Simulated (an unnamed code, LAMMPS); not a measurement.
**A faulty run on amorphous Ga2O3 (100 atoms)**

Program: the unnamed code. The cell: 40 Ga and 60 O.

Input file input.yaml:

```yaml
crystal:
  lattice:
    - [8.044624, 0.0, 0.0]
    - [0.0, 8.044624, 0.0]
    - [0.0, 0.0, 8.044624]
  atoms:
    - { symbol: Ga, position: [0.61396, 0.10328, 0.06539] }
    - { symbol: Ga, position: [0.80453, 0.86406, 0.63278] }
    - { symbol: Ga, position: [0.92691, 0.33734, 0.64869] }
    - { symbol: Ga, position: [0.5072, 0.48962, 0.0223] }
    - { symbol: Ga, position: [0.72167, 0.55081, 0.77009] }
    - { symbol: Ga, position: [0.97923, 0.11581, 0.90678] }
    - { symbol: Ga, position: [0.45965, 0.3118, 0.80366] }
    - { symbol: Ga, position: [0.30507, 0.73795, 0.42522] }
    - { symbol: Ga, position: [0.98509, 0.51412, 0.00398] }
    - { symbol: Ga, position: [0.17098, 0.83478, 0.12774] }
    - { symbol: Ga, position: [0.52266, 0.92588, 0.6114] }
    - { symbol: Ga, position: [0.69921, 0.10757, 0.76416] }
    - { symbol: Ga, position: [0.76808, 0.32826, 0.94765] }
    - { symbol: Ga, position: [0.78815, 0.36192, 0.2676] }
    - { symbol: Ga, position: [0.81617, 0.10179, 0.41131] }
    - { symbol: Ga, position: [0.0365, 0.0633, 0.63662] }
    - { symbol: Ga, position: [0.02174, 0.55149, 0.31715] }
    - { symbol: Ga, position: [0.57662, 0.65336, 0.42326] }
    [... 76 atom lines left out ...]
    - { symbol: O, position: [0.90386, 0.51227, 0.17841] }
    - { symbol: O, position: [0.65247, 0.49725, 0.5741] }
    - { symbol: O, position: [0.771, 0.28402, 0.74148] }
    - { symbol: O, position: [0.42282, 0.43897, 0.64798] }
    - { symbol: O, position: [0.57424, 0.91627, 0.02773] }
    - { symbol: O, position: [0.41842, 0.40084, 0.16316] }
kpoints:
  mp_grid: { grid: [1, 1, 1] }
hamiltonian:
  xc: pbe
scf:
  occupations: { method: fixed }
  max_iter: 60
output:
  forces: true
```

On the command line:

```console
$ dft run input.yaml --threads 4 --pin off --max-ram 8192MiB --backend cpu --events-out ev --progress --plain --runs-dir out
```

Numbers of over 12 decimals in the logs are rounded to 6 here.

The log of the run:

```text
Engine: dft, aarch64-unknown-linux-gnu
Pseudopotentials: kind: paw
Pseudopotential: Ga, paw, valence charge 13, recommended cutoff 420 eV (normal), Ga.paw
Pseudopotential: O, paw, valence charge 6, recommended cutoff 420 eV (normal), O.paw
[... 5 lines on functional and potentials left out ...]
Crystal: 100 atoms, lattice volume = 520.616 Å³
Basis set: ecut = 420 eV, 10131 PW (Γ), exchange–correlation on 108×108×108 points (8 copies of the dense FFT grid, shifted against one another)
Bands: 540, of which v1, the nominal top of the filled ones, is band 440 counted from 1 (439 counted from 0)
Symmetry: 1 space group operations
Space group: P1 (ITA 1), of the structure as read, at distance tolerance 8.0e-5 Å
k-points: 1
[... 5 lines on functional and potentials left out ...]
Initial density: superposition of atomic densities (neutral atoms: chi_scale 0, normalization atom), corrected by the library's trained network
Initial wavefunctions: pseudopotential atomic-orbital guess
Functional: x = pbe(κ = 0.804, μ = 0.219515), c = pbe(β = 0.066725)
SCF iter   1: F=—  HF=-184862.157881 eV  |F-HF|=—  |Δ(HF+E_count)|=         —  Δρ=2.56e-2  dr2=3.08e0  ethr=1.77e-3  ⟨swp⟩=5.0  Hψ=2285  notcnv=0  defer=97
preconditioner: auto → Resta (q_TF=auto, 2.978 Å⁻¹)  ε∞=4.7  [insulator: Δε(μ)=8.077 eV  Ē_g=25.087 eV  n_scr=250 (ndim 8)  ℏωp=48.3 eV  f_vac=0.002  ε∞_Penn≈4.7]
SCF iter   2: F=—  HF=-184861.337630 eV  |F-HF|=—  |Δ(HF+E_count)|=   8.20e-1  Δρ=1.09e-2  dr2=5.79e-1  ethr=3.51e-4  ⟨swp⟩=3.0  Hψ=667  notcnv=0  defer=98
SCF iter   3: F=—  HF=-184861.199141 eV  |F-HF|=—  |Δ(HF+E_count)|=   1.38e-1  Δρ=3.82e-3  dr2=6.18e-2  ethr=6.58e-5  ⟨swp⟩=4.0  Hψ=836  notcnv=0  defer=98
SCF iter   4: F=—  HF=-184861.186514 eV  |F-HF|=—  |Δ(HF+E_count)|=   1.26e-2  Δρ=1.13e-3  dr2=4.66e-3  ethr=7.02e-6  ⟨swp⟩=4.0  Hψ=858  notcnv=0  defer=98
SCF iter   5: F=—  HF=-184861.184769 eV  |F-HF|=—  |Δ(HF+E_count)|=   1.74e-3  Δρ=4.19e-4  dr2=5.75e-4  ethr=5.29e-7  ⟨swp⟩=3.0  Hψ=890  notcnv=0  defer=98
SCF iter   6: F=—  HF=-184861.184480 eV  |F-HF|=—  |Δ(HF+E_count)|=   2.89e-4  Δρ=1.84e-4  dr2=1.07e-4  ethr=6.54e-8  ⟨swp⟩=4.0  Hψ=1215  notcnv=0  defer=98
SCF iter   7: F=—  HF=-184861.185876 eV  |F-HF|=—  |Δ(HF+E_count)|=   1.40e-3  Δρ=5.27e-5  dr2=9.66e-6  ethr=1.21e-8  ⟨swp⟩=2.0  Hψ=967  notcnv=0  defer=98
SCF iter   8: F=—  HF=-184861.185878 eV  |F-HF|=—  |Δ(HF+E_count)|=   1.17e-6  Δρ=1.77e-5  dr2=1.01e-6  ethr=1.10e-9  ⟨swp⟩=2.0  Hψ=887  notcnv=0  defer=98
SCF iter   9: F=-184861.185877 eV  HF=-184861.185877 eV  |F-HF|=3.14e-7  |Δ(HF+E_count)|=   3.12e-7  Δρ=7.89e-6  dr2=2.04e-7  ethr=5.92e-11  ⟨swp⟩=5.0  Hψ=2289  notcnv=0
SCF 1 converged in 9 iterations: F = -184861.185877 eV  dr2 = 2.04e-7
[...]
SCF converged after 9 iterations
Free energy (F): -184861.185877 eV
Harris-Foulkes:  -184861.185877 eV  (|F-HF|=3.14e-7)
Internal energy: -184861.185877 eV  (E = F + TS)
E sigma→0 (E₀):  -184861.185877 eV
Fermi energy:    23.719357 eV
--- Per-component energies (eV) ---
  E_band       = 10312.283140
  E_kinetic    = 17135.596692
  E_local      = -63988.498953  (includes V_loc(G=0)·N_el)
  E_nonlocal   = 20794.512368
  E_hartree    = 32113.705242
  E_xc         = -7682.226110
  E_vxc        = -8636.237716  (∫ρ·V_xc dr)
  E_paw        = -89558.870049  (= ΣΔE_a)
  E_vpaw       = -19220.650243  (= ΣTr[D̂ρ^β])
  E_aug_tail   = 0.165486  (compensation charges beyond the density's cutoff)
  E_ewald      = -93675.570554
  E_smearing   = -0.000000  (= −TS)
  E_closure    = 0.000000  (closes the sum)
  Σ components = -184861.185877   (vs F -184861.185877, Δ=0.00e0)
--- Forces (eV/Å), atoms counted from 1 ---
  atom   1  Ga     4.42982296     3.88790859     3.26844725
  atom   2  Ga     1.59734698     2.32324415    -0.61364517
  atom   3  Ga    -0.80379189     3.42109116    -3.96203085
  atom   4  Ga    -0.57288396    -1.00359176     1.27244250
  atom   5  Ga    -3.39670443    -3.05590519    -4.98523475
  atom   6  Ga    -2.82795687     1.18323222     5.09104737
  atom   7  Ga     1.63131710     0.11894064    -1.45938944
  atom   8  Ga     1.42334630    -0.56679607    -2.38622896
  atom   9  Ga     4.32558942     3.47105886    -1.32884704
  atom  10  Ga    -5.40421517    -2.56748995     2.78418242
  atom  11  Ga     1.98312152    -2.70943751    -5.24567417
  atom  12  Ga    -2.14244228     1.28804187    -2.48276949
  atom  13  Ga     1.39866971    -2.25140468    -2.78943527
  atom  14  Ga     2.36472432    -0.74775903    -1.13759344
[...]
atom  99  O      1.35260927     6.34491240    -2.12251586
  atom 100  O      5.26290079    -1.62228492    -3.72338817
  max |Σ_I F_I| component: 1.65e-4 eV/Å
```

Wall time 10 s (4 threads of Arm Neoverse V2, shared host); peak memory 1 GiB; 38 s of CPU time.

Against a sound run (Kohn-Sham DFT, PBE, PAW (set soft_2), plane waves):

* r.m.s. difference of force components: 3991 meV/Å
* longest difference of force vectors: 12540 meV/Å
* force difference over r.m.s. force: 1083 %

What is at fault here, and what would mend it?

A lattice far too small: crystal.lattice = [[8.044624, 0.0, 0.0], [0.0, 8.044624, 0.0], [0.0, 0.0, 8.044624]].

The fix is to restore the lattice.

The run converged all the same, so the exit status doesn't show the fault.

[Logs are printed without paths, hosts, clocks, repeated set-up lines and the standing remarks that a program may print on its own settings, such as how far it seeks lower states.]

[Hosts, paths, dates, database ids (printed as entryN), source tags and the programs' standing remarks are cut or masked in the printed files.]
